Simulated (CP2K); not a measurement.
# Core excitations of hydrazine

Aim: the absorption lines of gas-phase hydrazine (N K edge), atom by atom, and how they depend on functional, basis and the core-level correction.

Calculated with CP2K 2026.2; linear-response TDDFT with core-valence separation, all-electron GAPW.

Report form: the programs' logs are mostly left out.

## Step 1: The starting structure

Bond lengths: N1–N2 1.435 Å, N1–H3 1.025 Å, N1–H4 1.024 Å, N2–H5 1.025 Å, N2–H6 1.024 Å. Angles: N1–N2–H5 111.6°, N1–N2–H6 113.2°, H5–N2–H6 106.3°, N2–N1–H3 111.6°, N2–N1–H4 113.2°, H3–N1–H4 106.3°.

## Step 2: Relaxing the start structure

The start structure is a rough guess, built from the bonding pattern.

run.inp

```
&GLOBAL
  PROJECT mol
  RUN_TYPE GEO_OPT
  PRINT_LEVEL LOW
  PREFERRED_DIAG_LIBRARY SCALAPACK
&END GLOBAL
&MOTION
  &GEO_OPT
    OPTIMIZER BFGS
    MAX_ITER 60
    MAX_FORCE 6.0E-4
    MAX_DR 6.0E-3
    RMS_DR 3.0E-3
  &END GEO_OPT
&END MOTION
&FORCE_EVAL
  &DFT
    BASIS_SET_FILE_NAME BASIS_MOLOPT_UZH
    POTENTIAL_FILE_NAME POTENTIAL_UZH
    CHARGE 0
    &MGRID
      CUTOFF 320
      REL_CUTOFF 40
    &END MGRID
    &SCF
      EPS_SCF 1.0E-6
      MAX_SCF 60
    &END SCF
    &XC
      &XC_FUNCTIONAL PBE
      &END XC_FUNCTIONAL
    &END XC
  &END DFT
  &SUBSYS
    &CELL
      ABC 10 10 10
      PERIODIC XYZ
    &END CELL
    &TOPOLOGY
      &CENTER_COORDINATES
      &END CENTER_COORDINATES
    &END TOPOLOGY
    &COORD
      N    -0.698700   -0.136700    0.262600
      N     0.708100    0.143000    0.232200
      H    -1.250300    0.717400    0.391200
      H    -1.042300   -0.574600   -0.596800
      H     1.264700   -0.707800    0.361400
      H     1.018500    0.558700   -0.650600
    &END COORD
    &KIND N
      BASIS_SET TZV2P-MOLOPT-PBE-GTH-q5
      POTENTIAL GTH-PBE-q5
    &END KIND
    &KIND H
      BASIS_SET TZV2P-MOLOPT-PBE-GTH-q1
      POTENTIAL GTH-PBE-q1
    &END KIND
  &END SUBSYS
&END FORCE_EVAL
```

Started as:

```console
$ OMP_NUM_THREADS=2 cp2k.psmp -i run.inp -o run.out
```

It took 59 s on 2 threads of Arm Neoverse V1, shared host; peak memory 0.58 GiB; 1.8 min of CPU time.

The optimisation converged. Bond lengths (Å): N1–N2 1.442, N–H 1.021 to 1.024.

## Step 3: N K edge, PBEh(45%), aug-cc-pVTZ

One atom of each bonding pattern is excited: N1 (bonded to N and 2 H), counted 2 times.

run.inp

```
&GLOBAL
  PROJECT mol
  RUN_TYPE ENERGY
  PRINT_LEVEL LOW
  PREFERRED_DIAG_LIBRARY SCALAPACK
&END GLOBAL
&FORCE_EVAL
  &DFT
    BASIS_SET_FILE_NAME EMSL_BASIS_SETS
    POTENTIAL_FILE_NAME POTENTIAL
    AUTO_BASIS RI_XAS MEDIUM
    CHARGE 0
    &MGRID
      CUTOFF 300
      REL_CUTOFF 50
      NGRIDS 5
    &END MGRID
    &QS
      METHOD GAPW
    &END QS
    &POISSON
      PERIODIC NONE
      PSOLVER WAVELET
    &END POISSON
    &SCF
      SCF_GUESS ATOMIC
      EPS_SCF 1.0E-07
      MAX_SCF 60
    &END SCF
    &XC
      &XC_FUNCTIONAL
        &HYB_GGA_XC_PBEH
          _BETA 0.45
        &END HYB_GGA_XC_PBEH
      &END XC_FUNCTIONAL
      &HF
        FRACTION 0.45
        &MEMORY
          MAX_MEMORY 3000
        &END MEMORY
      &END HF
    &END XC
    &XAS_TDP
      &DONOR_STATES
        DEFINE_EXCITED BY_INDEX
        ATOM_LIST 1
        STATE_TYPES 1s
        N_SEARCH 2
        LOCALIZE
      &END DONOR_STATES
      TAMM_DANCOFF T
      N_EXCITED 30
      GRID N 150 200
      &KERNEL
        RI_REGION 3
        &XC_FUNCTIONAL
          &HYB_GGA_XC_PBEH
            _BETA 0.45
          &END HYB_GGA_XC_PBEH
        &END XC_FUNCTIONAL
        &EXACT_EXCHANGE
          FRACTION 0.45
        &END EXACT_EXCHANGE
      &END KERNEL
    &END XAS_TDP
    &LOCALIZE
    &END LOCALIZE
  &END DFT
  &SUBSYS
    &CELL
      ABC 11 11 11
      PERIODIC NONE
    &END CELL
    &TOPOLOGY
      &CENTER_COORDINATES
      &END CENTER_COORDINATES
    &END TOPOLOGY
    &COORD
      N    -0.697485   -0.184372    0.230278
      N     0.696331    0.185980    0.231458
      H    -1.232344    0.655472    0.454923
      H    -1.008180   -0.506479   -0.690986
      H     1.230366   -0.651764    0.465262
      H     1.011311    0.501164   -0.690935
    &END COORD
    &KIND N
      BASIS_SET aug-cc-pVTZ
      POTENTIAL ALL
    &END KIND
    &KIND H
      BASIS_SET aug-cc-pVTZ
      POTENTIAL ALL
    &END KIND
  &END SUBSYS
&END FORCE_EVAL
```

It took 39 s on 2 threads; peak memory 1.8 GiB; 70 s of CPU time.

184 basis functions. The leading line of an atom is its first one with 35 % of the strongest within 2.5 eV of its lowest line over the strength cut. The first lines with a strength over 0.0015, states within 0.01 eV together:

| atom | energy (eV) | states | strength, one atom |
| --- | --- | --- | --- |
| N1 (bonded to N and 2 H), 2 alike | 397.65 | 1 | 0.0113 |
|  | 398.49 | 1 | 0.0163 |
|  | 398.76 | 1 | 0.0274 |
|  | 399.51 | 1 | 0.0037 |
|  | 400.13 | 1 | 0.0300 |
|  | 400.54 | 1 | 0.0064 |
|  | 400.83 | 1 | 0.0144 |

On this uncorrected scale the thresholds (GW2X ionisation energy less its shift, from the run below) lie at N1 400.4 eV; lines above them are discretised continuum.

Broadened with Gaussians of full width 0.5 eV, alike atoms added (oscillator strength per eV; rows of zeros left out):

| E (eV) | sum |
| --- | --- |
| 397.25 | 0.007 |
| 397.50 | 0.033 |
| 397.75 | 0.038 |
| 398.00 | 0.015 |
| 398.25 | 0.038 |
| 398.50 | 0.109 |
| 398.75 | 0.132 |
| 399.00 | 0.060 |
| 399.25 | 0.014 |
| 399.50 | 0.015 |
| 399.75 | 0.029 |
| 400.00 | 0.094 |
| 400.25 | 0.108 |
| 400.50 | 0.066 |
| 400.75 | 0.073 |
| 401.00 | 0.069 |
| 401.25 | 0.042 |
| 401.50 | 0.015 |
| 401.75 | 0.008 |
| 402.00 | 0.010 |
| 402.25 | 0.024 |
| 402.50 | 0.029 |
| 402.75 | 0.010 |
| 403.00 | 0.001 |
| 403.25 | 0.001 |
| 403.50 | 0.007 |
| 403.75 | 0.012 |
| 404.00 | 0.006 |
| 404.25 | 0.004 |
| 404.50 | 0.007 |
| 404.75 | 0.010 |
| 405.00 | 0.030 |
| 405.25 | 0.060 |
| 405.50 | 0.034 |
| 405.75 | 0.016 |
| 406.00 | 0.036 |
| 406.25 | 0.041 |
| 406.50 | 0.042 |
| 406.75 | 0.039 |
| 407.00 | 0.019 |
| 407.25 | 0.006 |
| 407.50 | 0.010 |
| 407.75 | 0.025 |
| 408.00 | 0.023 |
| 408.25 | 0.010 |
| 408.50 | 0.004 |
| 408.75 | 0.003 |
| 409.00 | 0.004 |

## Step 4: GW2X correction, N K edge

Changed: GW2X switched on. The orbitals of the earlier run with this functional and basis are copied in, so most of the SCF is skipped.

Changes to run.inp since step 3:

```diff
@@ -25,3 +25,3 @@
     &SCF
-      SCF_GUESS ATOMIC
+      SCF_GUESS RESTART
       EPS_SCF 1.0E-07
@@ -64,2 +64,4 @@
       &END KERNEL
+      &GW2X
+      &END GW2X
     &END XAS_TDP
```

Wall time 17 s (2 threads); peak memory 2 GiB.

The closing ENERGY line (-111.221 Ha) differs from the SCF total energy (-111.792 Ha); it is printed after the GW2X step and isn't used here.

Against PBEh(45%) in aug-cc-pVTZ, the leading line moves by +4.40 eV, to 402.05 eV.

| atom | GW2X shift (eV) | core ionisation energy (eV) | leading line (eV) | term value (eV) |
| --- | --- | --- | --- | --- |
| N1 | 4.40 | 404.79 | 402.05 | 2.74 |

## Step 5: Another functional, N K edge

Changed: functional from PBEh(45%) to PBEh(60%).

Changes to run.inp since step 3:

```diff
@@ -32,3 +32,3 @@
         &HYB_GGA_XC_PBEH
-          _BETA 0.45
+          _BETA 0.60
         &END HYB_GGA_XC_PBEH
@@ -36,3 +36,3 @@
       &HF
-        FRACTION 0.45
+        FRACTION 0.6
         &MEMORY
@@ -57,3 +57,3 @@
           &HYB_GGA_XC_PBEH
-            _BETA 0.45
+            _BETA 0.60
           &END HYB_GGA_XC_PBEH
@@ -61,3 +61,3 @@
         &EXACT_EXCHANGE
-          FRACTION 0.45
+          FRACTION 0.6
         &END EXACT_EXCHANGE
```

It took 39 s on 2 threads; peak memory 1.8 GiB.

Against PBEh(45%) in aug-cc-pVTZ, the leading line moves by +5.51 eV, to 403.16 eV; the strength of N1's goes from 0.0113 to 0.0219. The next line of N1 over the strength cut lies 0.58 eV higher, against 0.84.

## Step 6: Another functional, N K edge

Changed: functional from PBEh(45%) to PBE0.

Changes to run.inp since step 3:

```diff
@@ -32,3 +32,2 @@
         &HYB_GGA_XC_PBEH
-          _BETA 0.45
         &END HYB_GGA_XC_PBEH
@@ -36,3 +35,3 @@
       &HF
-        FRACTION 0.45
+        FRACTION 0.25
         &MEMORY
@@ -57,3 +56,2 @@
           &HYB_GGA_XC_PBEH
-            _BETA 0.45
           &END HYB_GGA_XC_PBEH
@@ -61,3 +59,3 @@
         &EXACT_EXCHANGE
-          FRACTION 0.45
+          FRACTION 0.25
         &END EXACT_EXCHANGE
```

It took 37 s on 2 threads; peak memory 1.8 GiB; 66 s of CPU time.

Against PBEh(45%) in aug-cc-pVTZ, the leading line moves by -7.61 eV, to 390.04 eV; the strength of N1's goes from 0.0113 to 0.0056. The next line of N1 over the strength cut lies 0.75 eV higher, against 0.84.

## Step 7: GW2X on another functional, N K edge

Changed: functional from PBEh(45%) to PBE0 and GW2X switched on. The orbitals of the earlier run with this functional and basis are copied in, so most of the SCF is skipped.

Changes to run.inp since step 3:

```diff
@@ -25,3 +25,3 @@
     &SCF
-      SCF_GUESS ATOMIC
+      SCF_GUESS RESTART
       EPS_SCF 1.0E-07
@@ -32,3 +32,2 @@
         &HYB_GGA_XC_PBEH
-          _BETA 0.45
         &END HYB_GGA_XC_PBEH
@@ -36,3 +35,3 @@
       &HF
-        FRACTION 0.45
+        FRACTION 0.25
         &MEMORY
@@ -57,3 +56,2 @@
           &HYB_GGA_XC_PBEH
-            _BETA 0.45
           &END HYB_GGA_XC_PBEH
@@ -61,5 +59,7 @@
         &EXACT_EXCHANGE
-          FRACTION 0.45
+          FRACTION 0.25
         &END EXACT_EXCHANGE
       &END KERNEL
+      &GW2X
+      &END GW2X
     &END XAS_TDP
```

Run time: 17 s. Hardware: 2 threads; peak memory 2 GiB.

The closing ENERGY line (-111.216 Ha) differs from the SCF total energy (-111.786 Ha); it is printed after the GW2X step and isn't used here.

Against PBEh(45%) in aug-cc-pVTZ, the leading line moves by +5.20 eV, to 402.85 eV. The next line of N1 over the strength cut lies 0.75 eV higher, against 0.84.

```csv
atom,GW2X shift (eV),core ionisation energy (eV),leading line (eV),term value (eV)
N1,12.81,404.53,402.85,1.68
```

## Step 8: Another basis, N K edge

Changed: basis from aug-cc-pVTZ to 6-311G**.

Changes to run.inp since step 3:

```diff
@@ -86,3 +86,3 @@
     &KIND N
-      BASIS_SET aug-cc-pVTZ
+      BASIS_SET 6-311G**
       POTENTIAL ALL
@@ -90,3 +90,3 @@
     &KIND H
-      BASIS_SET aug-cc-pVTZ
+      BASIS_SET 6-311G**
       POTENTIAL ALL
```

It took 15 s on 2 threads; peak memory 0.98 GiB; 25 s of CPU time.

Against PBEh(45%) in aug-cc-pVTZ, the leading line moves by +0.25 eV, to 397.90 eV; the strength of N1's goes from 0.0113 to 0.0174.

```csv
atom,energy (eV),states,"strength, one atom"
"N1 (bonded to N and 2 H), 2 alike",397.90,1,0.0174
,398.74,1,0.0302
,399.02,1,0.0444
,401.06,1,0.0202
```

## Step 9: Another basis, N K edge

Changed: basis from aug-cc-pVTZ to 6-31G*.

Changes to run.inp since step 3:

```diff
@@ -86,3 +86,3 @@
     &KIND N
-      BASIS_SET aug-cc-pVTZ
+      BASIS_SET 6-31G*
       POTENTIAL ALL
@@ -90,3 +90,3 @@
     &KIND H
-      BASIS_SET aug-cc-pVTZ
+      BASIS_SET 6-31G*
       POTENTIAL ALL
```

It took 14 s on 2 threads; peak memory 0.98 GiB; 23 s of CPU time.

Against PBEh(45%) in aug-cc-pVTZ, the leading line moves by +1.26 eV, to 398.91 eV; the strength of N1's goes from 0.0113 to 0.0238. The next line of N1 over the strength cut lies 0.57 eV higher, against 0.84.

| atom | energy (eV) | states | strength, one atom |
| --- | --- | --- | --- |
| N1 (bonded to N and 2 H), 2 alike | 398.91 | 1 | 0.0238 |
|  | 399.48 | 1 | 0.0359 |
|  | 399.91 | 1 | 0.0472 |
|  | 402.22 | 1 | 0.0149 |

## Step 10: Full TDDFT, N K edge

Changed: the Tamm–Dancoff approximation dropped. The orbitals of the earlier run with this functional and basis are copied in, so most of the SCF is skipped.

Changes to run.inp since step 3:

```diff
@@ -25,3 +25,3 @@
     &SCF
-      SCF_GUESS ATOMIC
+      SCF_GUESS RESTART
       EPS_SCF 1.0E-07
@@ -50,3 +50,3 @@
       &END DONOR_STATES
-      TAMM_DANCOFF T
+      TAMM_DANCOFF F
       N_EXCITED 30
```

Elapsed: 16 s, on 2 threads; peak memory 1.8 GiB; 27 s of CPU time.

Against PBEh(45%) in aug-cc-pVTZ, the leading line moves by -0.01 eV, to 397.64 eV.

## Step 11: The N K edge level by level

| level | exact exchange (%) | N1 (eV) |
| --- | --- | --- |
| PBE0 | 25 | 390.04 |
| PBEh(45%) | 45 | 397.65 |
| PBEh(60%) | 60 | 403.16 |
| PBE0 + GW2X | 25 | 402.85 |
| PBEh(45%) + GW2X | 45 | 402.05 |

Leading lines.

## Step 12: Results

* N 1s ionisation energy, PBEh(45%) + GW2X: N1 404.79 eV
* N K edge, leading lines, PBEh(45%) + GW2X: N1 402.05 eV

In words: At the N K edge the leading line of N1 moves from 390.0 eV (PBE0) to 403.2 eV (PBEh(60%)); with GW2X it lies at 402.9 eV (PBE0) and 402.1 eV (PBEh(45%)). Lines are vertical, at one geometry, with no vibrational structure. GW2X ionisation energies and lines can be off by 1 to 2 eV either way, and a good line position may hide errors that cancel. These values hold no scalar relativity, about 0.2 eV for N 1s. Rydberg lines, and the discretised continuum above threshold, depend on the basis and the box.

[Logs are printed without paths, hosts, clocks, repeated set-up lines and the standing remarks that a program may print on its own settings, such as how far it seeks lower states.]

[Hosts, paths, dates, database ids (printed as entryN), source tags and the programs' standing remarks are cut or masked in the printed files.]
